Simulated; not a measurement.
# Electron–phonon scattering in SnPt3 (Pm-3m), part 3 of 6

How good a conductor is SnPt3 (Pm-3m) when only phonons scatter, and how much computing does the answer need?

DFT PBEsol, scalar-relativistic, plane waves, PAW.

So far, log mean phonon energy ħω_log (meV): step 4 (electron–phonon run: q 2×2×2, k 4×4×4, scattering 8×8×8) 7.69. The relaxed cell has a = 4.006 Å (conventional setting).

### 5. Resistivity: q 2×2×2, k 6×6×6, scattering 8×8×8

The next rung changes the k mesh of the density and its response.

Input file input.yaml:

```yaml
crystal:
  lattice:
    - [4.0063054515, 0.0, 0.0]
    - [0.0, 4.0063054515, 0.0]
    - [0.0, 0.0, 4.0063054515]
  atoms:
    - { symbol: Sn, position: [0.0, 0.0, 0.0] }
    - { symbol: Pt, position: [0.0, 0.5, 0.5] }
    - { symbol: Pt, position: [0.5, 0.0, 0.5] }
    - { symbol: Pt, position: [0.5, 0.5, 0.0] }
kpoints:
  mp_grid: { grid: [6, 6, 6] }
hamiltonian:
  xc: pbesol
scf:
  occupations: { method: methfessel_paxton, width: 0.2 }
output:
  eigenvalues: true
phonons:
  method: dfpt
  qmesh: [2, 2, 2]
  temperatures: { t_max: 1000, t_step: 50 }
  qpath:
    path:
      - [[0.0, 0.0, 0.0], [0.0, 0.5, 0.0], [0.5, 0.5, 0.0], [0.0, 0.0, 0.0], [0.5, 0.5, 0.5], [0.0, 0.5, 0.0]]
      - [[0.5, 0.5, 0.5], [0.5, 0.5, 0.0]]
    npoints: 10
  electrical_resistivity:
    mesh: [8, 8, 8]
    temperatures: [20.0, 50.0, 77.0, 100.0, 150.0, 200.0, 300.0, 400.0, 600.0, 800.0]
  superconductivity: { mesh: [8, 8, 8] }
```

Started as:

```
$ dft run input.yaml --threads 4 --pin off --max-ram 10240MiB --backend cpu --events-out ev --progress --plain --runs-dir out
```

Numbers of over 12 decimals in the logs are rounded to 6 here.

The program printed:

```text
[the first part of the log is left out]
  E_hartree    = 2154.412168
  E_xc         = -1161.497934
  E_vxc        = -1006.267272  (∫ρ·V_xc dr)
  E_paw        = -32020.223188  (= ΣΔE_a)
  E_vpaw       = -1236.819636  (= ΣTr[D̂ρ^β])
  E_aug_tail   = 0.000592  (compensation charges beyond the density's cutoff)
  E_ewald      = -9573.556691
  E_core_change = 1.145783  (= ΣΔE_core)
  E_smearing   = 0.001238  (= −TS)
  E_closure    = -0.000000  (closes the sum)
  Σ components = -43102.818284   (vs F -43102.818284, Δ=0.00e0)
--- Band table (eV; the first three rows and the last of 20) ---
  k-point 0: bands = ["-77.0529", "-77.0285", "-77.0285", "-31.3848", "-31.3848", "-31.3848", "-31.2530", "-31.2530", "-31.2530", "-31.1170", "-31.1170", "-31.1170", "-0.4798", "-0.4798", "-0.4643", "-0.4643", "-0.4643", "9.3956", "14.2722", "15.6764", "15.6764", "15.7679", "15.7679", "15.7679", "18.8087", "18.8087", "18.8087", "20.1386", "20.1386", "20.1386", "20.1958", "20.1958", "21.0314", "21.5696", "21.5696", "21.5696", "24.3377", "27.6465", "27.6465", "29.1425", "29.1425"]
  k-point 1: bands = ["-77.0515", "-77.0299", "-77.0284", "-31.3754", "-31.3754", "-31.3695", "-31.2557", "-31.2557", "-31.2537", "-31.1341", "-31.1240", "-31.1240", "-0.4757", "-0.4689", "-0.4636", "-0.4605", "-0.4605", "9.7068", "14.4515", "15.4132", "15.8419", "15.8539", "15.8539", "15.9452", "18.2606", "18.2606", "18.6684", "18.9950", "20.0664", "20.1390", "20.1390", "20.1722", "20.7381", "21.5705", "22.1541", "22.1541", "24.6121", "27.5778", "27.6255", "29.2178", "29.2178"]
  k-point 2: bands = ["-77.0477", "-77.0336", "-77.0284", "-31.3525", "-31.3525", "-31.3289", "-31.2643", "-31.2643", "-31.2550", "-31.1783", "-31.1387", "-31.1387", "-0.4675", "-0.4622", "-0.4527", "-0.4527", "-0.4469", "10.5829", "14.0065", "15.2853", "16.0069", "16.0069", "16.0127", "16.6648", "17.8040", "17.8040", "18.0905", "18.3689", "19.3421", "19.4299", "19.4299", "19.7260", "20.3366", "21.5723", "23.6919", "23.8373", "23.8373", "27.4285", "28.1285", "28.1285", "29.1641"]
  k-point 19: bands = ["-77.0366", "-77.0366", "-77.0366", "-31.4285", "-31.3834", "-31.3834", "-31.3834", "-31.1640", "-31.1640", "-31.1640", "-31.1055", "-31.1055", "-0.4808", "-0.4808", "-0.4808", "-0.4185", "-0.4185", "11.7886", "15.0509", "15.0509", "15.0509", "17.4590", "17.4590", "17.4590", "17.8842", "17.8842", "17.8842", "18.8124", "18.8124", "18.8124", "19.3451", "19.3451", "20.6278", "21.1169", "21.1169", "21.1169", "22.3376", "25.0427", "25.0427", "25.0427", "33.7492"]
--- Phonons (Γ-DFPT): 3 representative perturbations + reference (Σ response iterations 12) ---
  ASR residual: 6.687e-5 → 0.000e0 eV/Å²; symmetrization residual: 4.126e-7 eV/Å²
  ASR residual per site (eV/Å²): 1.77e-5 6.69e-5 6.69e-5 6.69e-5
  Γ frequencies (cm⁻¹): 0.00 0.00 0.00 91.70 91.70 91.70 103.90 103.90 103.90 175.63 175.63 175.63
--- Phonons (arbitrary-q DFPT): 4 irreducible q on the 2×2×2 mesh ---
  q = [0.0000, 0.0000, 0.0000] (star 1, of the zone-centre solve; hermiticity 7.97e-8, symmetrization 1.83e-12): -0.00 -0.00 -0.00 91.70 91.70 91.70 103.90 103.90 103.90 175.63 175.63 175.63
  q = [0.0000, 0.0000, -0.5000] (star 3, 7 solved perturbations in 400 linear systems a pass and spin channel, the states on 64 of 216 k-point pairs; hermiticity 6.27e-8, symmetrization 1.03e-12): 66.85 66.85 73.03 73.03 87.82 116.24 120.18 138.23 138.23 147.83 147.83 168.13
  q = [0.0000, -0.5000, -0.5000] (star 3, 7 solved perturbations in 400 linear systems a pass and spin channel, the states on 64 of 216 k-point pairs; hermiticity 3.40e-8, symmetrization 1.17e-12): 33.28 80.21 80.21 85.31 92.90 92.90 116.90 132.22 147.83 157.90 157.90 158.74
  q = [-0.5000, -0.5000, -0.5000] (star 1, 3 solved perturbations in 144 linear systems a pass and spin channel, the states on 64 of 216 k-point pairs; hermiticity 3.93e-8, symmetrization 2.08e-12): -6.68 -6.68 -6.68 78.41 78.41 78.41 86.30 86.30 178.76 178.76 178.76 181.41
  sum rule: each row above includes the acoustic sum rule's correction from the zone centre's row sums; it moved no ω² by more than (0.31 cm⁻¹)²
  mesh force constants: q→R imaginary residual 1.19e-17; ASR residual 6.687e-5 → 0.000e0 eV/Å²; symmetrization residual 1.155e-14 eV/Å²
  interpolated dispersion: 62 rows × 12 modes
  density of states and harmonic sums: on the 16×16×16 q-mesh, interpolated from the force constants of a 2×2×2 supercell (no non-analytic term)
  largest difference from the sums on the solved wave vectors: F 2.02e-1 eV, S 2.66e-4 and C_V 6.44e-5 eV/K
  zero-point energy: 0.080908 eV/cell   skipped modes (ω ≤ 0): 7, of them read as no rigid motion or as one in doubt: 4 (2.197e-3 modes/cell left out, lowest -6.68 cm⁻¹)   left out of the sums: 2.44e-4 of the cell's modes: C_V's classical limit lies that fraction below 3 k_B per atom; for a crystal, a wire or a layer, F and S can be off by more, and a phonons.interpolated_qmesh denser along its periods is the remedy for the sampling
Error: electrical resistivity: the mode of lowest frequency at the wavevector [-0.5000, -0.5000, -0.5000] is imaginary, -6.68 cm⁻¹ (written negative): the force constants describe an unstable lattice; relax the structure, enlarge phonons.supercell (under dfpt, kpoints.mp_grid), or, with a block electrical_resistivity or superconductivity, name a file of force constants under which the crystal is stable (phonons.electron_phonon_force_constants)
The harmonic force constants that this run solved are whole in <dir>
```

Run time: 1.7 min. Hardware: 4 threads of Arm Neoverse V2, shared host; peak memory 0.81 GiB.

The run ended with an error.

The program's message: “electrical resistivity: the mode of lowest frequency at the wavevector [-0.5000, -0.5000, -0.5000] is imaginary, -6.68 cm⁻¹ (written negative): the force constants describe an unstable lattice; relax …”

The run stops because a mode is imaginary on the scattering mesh, where no scattering rate is defined; denser k meshes, other smearings and, between solved wavevectors, finer q meshes show whether the instability is real.

### 6. Resistivity: Fermi–Dirac smearing of 0.25 eV

A wider smearing, here an electronic temperature near 2,900 K, can hold a lattice whose soft mode comes from sharp features of the Fermi surface; what follows then describes hot electrons.

Changes to input.yaml since step 5:

```diff
@@ -15,3 +15,3 @@
 scf:
-  occupations: { method: methfessel_paxton, width: 0.2 }
+  occupations: { method: fermi_dirac, width: 0.25 }
 output:
```

The program printed:

```text
band count auto-derived: 43 (N_el = 68.0; filled up to band 34; 41 by the electrons, moments and atoms)
[...]
Crystal: 4 atoms, lattice volume = 64.303 Å³
Basis set: ecut = 420 eV, 1237 PW (Γ), exchange–correlation on 54×54×54 points (8 copies of the dense FFT grid, shifted against one another)
Bands: 43, of which v1, the nominal top of the filled ones, is band 34 counted from 1 (33 counted from 0)
Symmetry: 48 space group operations
k-points: 20 of 216
[...]
SCF iter   1: F=—  HF=-43102.958752 eV  |F-HF|=—  |Δ(HF+E_count)|=         —  Δρ=5.29e-3  dr2=1.47e-2  ethr=1.77e-3  ⟨swp⟩=6.8  Hψ=3348  notcnv=0
[...]
SCF iter  10: F=-43102.954991 eV  HF=-43102.954991 eV  |F-HF|=1.46e-11  |Δ(HF+E_count)|=  1.46e-11  Δρ=1.98e-8  dr2=1.20e-13  ethr=1.00e-12  ⟨swp⟩=5.3  Hψ=3211  notcnv=0
SCF 1 converged in 10 iterations: F = -43102.954991 eV  dr2 = 1.20e-13
[...]
SCF iter   8: F=-43102.954991 eV  HF=-43102.954991 eV  |F-HF|=0.00e0  |Δ(HF+E_count)|=  1.46e-11  Δρ=8.79e-9  dr2=4.36e-14  ethr=1.00e-12  ⟨swp⟩=1.0  Hψ=1800  notcnv=0
SCF 2 converged in 8 iterations: F = -43102.954991 eV  dr2 = 4.36e-14
[...]
WARN: eigensolver did not converge (k=3): 1 band(s) unlocked after 20 sweeps at ethr=1.73e-12 eV (storage-precision floor; scheduled 1.00e-12 eV) (lowest unlocked band 42, counted from 0; max residual 1.24e-4 eV among the unlocked bands, 1.24e-4 eV over every band; other slots of this pass that fall short are told together in one closing line; warning suppressed until the next SCF loop or pass starts)
[...]
SCF iter   1: F=—  HF=-43102.958752 eV  |F-HF|=—  |Δ(HF+E_count)|=         —  Δρ=5.29e-3  dr2=1.47e-2  ethr=1.77e-3  ⟨swp⟩=6.8  Hψ=3348  notcnv=0
[...]
SCF iter  10: F=-43102.954991 eV  HF=-43102.954991 eV  |F-HF|=7.28e-12  |Δ(HF+E_count)|=  1.46e-11  Δρ=1.86e-8  dr2=1.10e-13  ethr=1.00e-12  ⟨swp⟩=2.1  Hψ=1515  notcnv=0
SCF 3 converged in 10 iterations: F = -43102.954991 eV  dr2 = 1.10e-13
[...]
SCF converged after 10 iterations
Free energy (F): -43102.954991 eV
[...]
Internal energy: -43102.623041 eV  (E = F + TS)
E sigma→0 (E₀):  -43102.789016 eV
Entropy (-TS):   -0.331950 eV (-82.988 meV/atom)
Fermi energy:    21.514146 eV
[...]
--- Band table (eV; the first three rows and the last of 20) ---
  k-point 0: bands = [... 30 lower, 20.1700, 20.1700, 21.0072, 21.5388, 21.5388, 21.5388, 24.3463, 27.6316, ... 5 higher]
  k-point 1: bands = [... 30 lower, 20.1225, 20.1466, 20.7145, 21.5396, 22.1444, 22.1444, 24.6157, 27.5628, ... 5 higher]
  k-point 2: bands = [... 30 lower, 19.4054, 19.7047, 20.3110, 21.5414, 23.6962, 23.8376, 23.8376, 27.4133, ... 5 higher]
  k-point 19: bands = [... 30 lower, 19.3267, 19.3267, 20.6092, 21.0889, 21.0889, 21.0889, 22.3380, 25.0212, ... 5 higher]
[...]
ASR residual: 6.204e-4 → 0.000e0 eV/Å²; symmetrization residual: 3.963e-7 eV/Å²
  ASR residual per site (eV/Å²): 2.15e-4 6.20e-4 6.20e-4 6.20e-4
[...]
--- Phonons (arbitrary-q DFPT): 4 irreducible q on the 2×2×2 mesh ---
[...]
interpolated dispersion: 62 rows × 12 modes
[...]
--- Electrical resistivity: potentials and phonons of a 2×2×2 supercell ---
[...]
at the Fermi level of each mesh (of a tensor a third of its trace):
[...]
8×8×8                     0.5229              2.4963    0.2128    0.2359           7.673
          4×4×4                    38.6084              2.2883    1.7379   22.8060          13.200
  resistivity on the deck's mesh, µΩ·cm:
[...]
20.00     5.7993e-1              no     5.7994e-1     5.7993e-1     5.7993e-1       9.4412e-1         5.8076e-1
     50.00      4.5490e0              no      4.5490e0      4.5490e0      4.5490e0        5.5021e0          4.5912e0
     77.00      8.8087e0              no      8.8087e0      8.8087e0      8.8087e0        1.0102e1          8.9581e0
    100.00      1.2352e1              no      1.2352e1      1.2352e1      1.2352e1        1.3971e1          1.2593e1
    150.00      1.9796e1             yes      1.9796e1      1.9796e1      1.9796e1        2.2262e1          2.0211e1
    200.00      2.7089e1              no      2.7089e1      2.7089e1      2.7089e1        3.0613e1          2.7654e1
    300.00      4.1613e1              no      4.1614e1      4.1613e1      4.1613e1        4.8189e1          4.2396e1
    400.00      5.6359e1              no      5.6359e1      5.6358e1      5.6358e1        6.7378e1          5.7250e1
    600.00      8.5956e1              no      8.5957e1      8.5956e1      8.5956e1        1.0815e2          8.6682e1
    800.00      1.1310e2              no      1.1310e2      1.1310e2      1.1310e2        1.4780e2          1.1332e2
[...]
vibrations of 8 cells: unjudged by the run; compare a larger repeat
[...]
at the force constants' own smearing the fine mesh and the k-points of their solves give squared frequencies that differ by 8.5 % of the larger at the most, at (-0.5, -0.5, -0.5)
--- Superconductivity: potentials and phonons of a 2×2×2 supercell ---
           mesh         λ    ħω_log (meV)  μ* declared at (meV)
          8×8×8    0.2128           7.673                9.844
          4×4×4    1.7379          13.200               15.604
  λ by the species' shares of the modes' patterns: Sn 0.0245, Pt 0.1883
  with the Fermi level up to 22.4 meV (the hardest mode) off, states and modes as they are: density of states 0.4956 to 0.5776 /eV of one spin and cell, λ 0.2032 to 0.2300
[...]
0.08      0.002         0.002    none_found    none_found    none_found    none_found     none_found
      0.10      0.000         0.000    none_found    none_found    none_found    none_found     none_found
      0.12      0.000         0.000    none_found    none_found    none_found    none_found     none_found
      0.13      0.000         0.000    none_found    none_found    none_found    none_found     none_found
      0.14      0.000         0.000    none_found    none_found    none_found    none_found     none_found
      0.16      0.000         0.000    none_found    none_found    none_found    none_found     none_found
      0.20          -             -    none_found    none_found    none_found    none_found     none_found
  none_found: no transition down to 0.1 K
  isotope coefficients −∂ln Tc/∂ln M under μ* = 0.13, the force constants as they are, of the isotropic transitions restricted to the Fermi surface and over the full bandwidth: Sn - and -, Pt - and -
  not converged in the mesh (λ, the transition temperature): between neighbouring meshes, the two finest first, λ moves by 716.66 % and the anisotropic transition temperature over the full bandwidth at μ* = 0.13 by (not known); converged means that the two finest part by at most 2.00 % and 5.00 %
  vibrations of 8 cells: unjudged by the run; compare a larger repeat
[...]
```

Elapsed: 2.9 min, on 4 threads; peak memory 2.7 GiB; 11 min of CPU time.

This step gave:

```yaml
zero_point_energy: 0.08054 eV/cell
highest_frequency_solved_or_plainly_interpolated: 180.5 cm⁻¹
debye_temperature_second_moment: 216 K
resistivity_at_300_k: 41.61 μΩ cm
coupling_constant_lambda: 0.2128
density_of_states_at_the_fermi_level: 0.5229 states/eV a spin and cell
log_mean_phonon_energy_omega_log: 7.673 meV
transport_coupling_constant_lambda_tr: 0.2359, 0.2359, 0.2359 (xx, yy, zz)
drude_plasma_energy: 2.496, 2.496, 2.496 eV (xx, yy, zz)
resistivity_times_mean_free_path: 33.52, 33.52, 33.52 × 10⁻¹⁶ Ω m² (xx, yy, zz)
second_moment_phonon_energy_omega: 9.844 meV
```

Resistivity, by row:

| T (K) | ρ_xx (μΩ cm) | ρ_yy | ρ_zz | ρ by Ziman's lowest order, mean | ρ by relaxation times, mean | within 2 % of the coarser mesh |
| --- | --- | --- | --- | --- | --- | --- |
| 20 | 0.5799 | 0.5799 | 0.5799 | 0.9441 | 0.5808 | no |
| 50 | 4.549 | 4.549 | 4.549 | 5.502 | 4.591 | no |
| 77 | 8.809 | 8.809 | 8.809 | 10.1 | 8.958 | no |
| 100 | 12.35 | 12.35 | 12.35 | 13.97 | 12.59 | no |
| 150 | 19.8 | 19.8 | 19.8 | 22.26 | 20.21 | yes |
| 200 | 27.09 | 27.09 | 27.09 | 30.61 | 27.65 | no |
| 300 | 41.61 | 41.61 | 41.61 | 48.19 | 42.4 | no |
| 400 | 56.36 | 56.36 | 56.36 | 67.38 | 57.25 | no |
| 600 | 85.96 | 85.96 | 85.96 | 108.1 | 86.68 | no |
| 800 | 113.1 | 113.1 | 113.1 | 147.8 | 113.3 | no |

Some states were left unconverged by the eigensolver. By its own test the run is not converged in the mesh. λ = 0.213 and 41.6 μΩ cm at 300 K, against 0.208 and 40.8 in the run with q 2×2×2, k 4×4×4, scattering 8×8×8 (+2.3 % and +1.9 %). The run's own test puts 30 % between its two finest meshes on the component of the resistivity at 300 K that moves most, more than that change; on the next coarser mesh the mean ρ changes by +3.4 % between the two runs, against +1.9 % on the finest. By the run's own test λ moves by 717 % between its two finest scattering meshes. A wide smearing, an electronic temperature of thousands of kelvin, holds the lattice stable and may only mask the instability.

(Part 3 of 6 ends here.)

[Logs are printed without paths, hosts, clocks, repeated set-up lines and the standing remarks that a program may print on its own settings, such as how far it seeks lower states.]

[Hosts, paths, dates, database ids (printed as entryN), source tags and the programs' standing remarks are cut or masked in the printed files.]
